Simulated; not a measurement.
# Settings and their price: graphene armchair nanoribbon, H-capped (96 atoms)

The cell holds 96 atoms: 80 C and 16 H. Its edges and angles: a = 17.043 Å, b = 22.958 Å, c = 10.000 Å, α = 90.0°, β = 90.0°, γ = 90.0°. It derives from C (graphene). Graphene (a = 2.46 Å), rectangular cell with x along the armchair direction; strip nominally 12.5 Å wide, 4 periods, edges capped with H, 10 Å of vacuum; not relaxed, displaced by a Gaussian of 0.02 Å. Regions: sheet, 80 atoms (80 C); hydrogen, 16 atoms (16 H). Vacuum lies along b and c. The structure repeats along a.

Geometry: as in the input.

Reference run: Kohn-Sham DFT, PBE+D3(BJ), PAW (set soft_2), plane waves, cutoff 420 eV, Γ point, fermi-dirac smearing of 0.05 eV.

- r.m.s. force component: 1.207 eV/Å
- gap (highest filled to lowest empty level): 1.047 eV
- SCF cycles: 11
- time: 15 s on 8 threads of Intel Xeon 6975P-C (Granite Rapids), shared host

**Question.** The same geometry is run again with each of these changes. How far do the results move, and how long does each run take?
- k-mesh 2×1×1
- functional RPBE+D3(BJ)
- dispersion D3(BJ)+ATM
- cutoff 350 eV
- basis.precision = "f64", magnetization.spin_polarized = true, scf.eigensolver.kind = "davidson" and starting moments = "other"

Each row is set against the plane-wave reference (Kohn-Sham DFT, PBE+D3(BJ), PAW (set soft_2), plane waves; r.m.s. force component 1.21 eV/Å). Energies are set beside the reference only for runs with its functional, potentials and electron count. Times are for 8 threads of Intel Xeon 6975P-C (Granite Rapids), shared host. The reference's time includes ELF and grids, which some other runs skip.

| run | Δ force, r.m.s. (meV/Å) | share of r.m.s. force (%) | Δ energy (meV/atom) | Δ gap (eV) | cycles | time | host memory (GiB) |
| --- | --- | --- | --- | --- | --- | --- | --- |
| reference | - | - | - | - | 11 | 15 s | 3.5 |
| k-mesh 2×1×1 | 58.6 | 4.86 | -4.01 | 6.0e-4 | 11 | 27 s | 9.9 |
| functional RPBE+D3(BJ) | 44.6 | 3.70 | - | 0.0014 | 11 | 13 s | 3.5 |
| dispersion D3(BJ)+ATM | 0.388 | 0.0322 | - | 0 | 11 | 13 s | 3.5 |
| cutoff 350 eV | 13.5 | 1.12 | 23.4 | 0.0013 | 11 | 8.9 s | 2.8 |
| basis.precision = "f64", magnetization.spin_polarized = true, scf.eigensolver.kind = "davidson" and starting moments = "other" | 0.011 | 0.001 | 0 | 0 | 18 | 42 s | 5.8 |

Among the changes of functional, dispersion, potentials or spin set against this reference that can be judged, functional RPBE+D3(BJ) moves the forces most, by 45 meV/Å r.m.s. (3.7 %). Left aside here: basis.precision = "f64", magnetization.spin_polarized = true, scf.eigensolver.kind = "davidson" and starting moments = "other" (0.011 meV/Å). Among numerical settings the force difference runs from 13 meV/Å (cutoff 350 eV) to 59 meV/Å (k-mesh 2×1×1). The tighter setting k-mesh 2×1×1 moves forces by 4.9 %, so the reference isn't converged in that respect. The main run has no spin polarisation, so any moments at edges, vacancies or dangling bonds can't form in it.

[Hosts, paths, dates, database ids (printed as entryN), source tags and the programs' standing remarks are cut or masked in the printed files.]
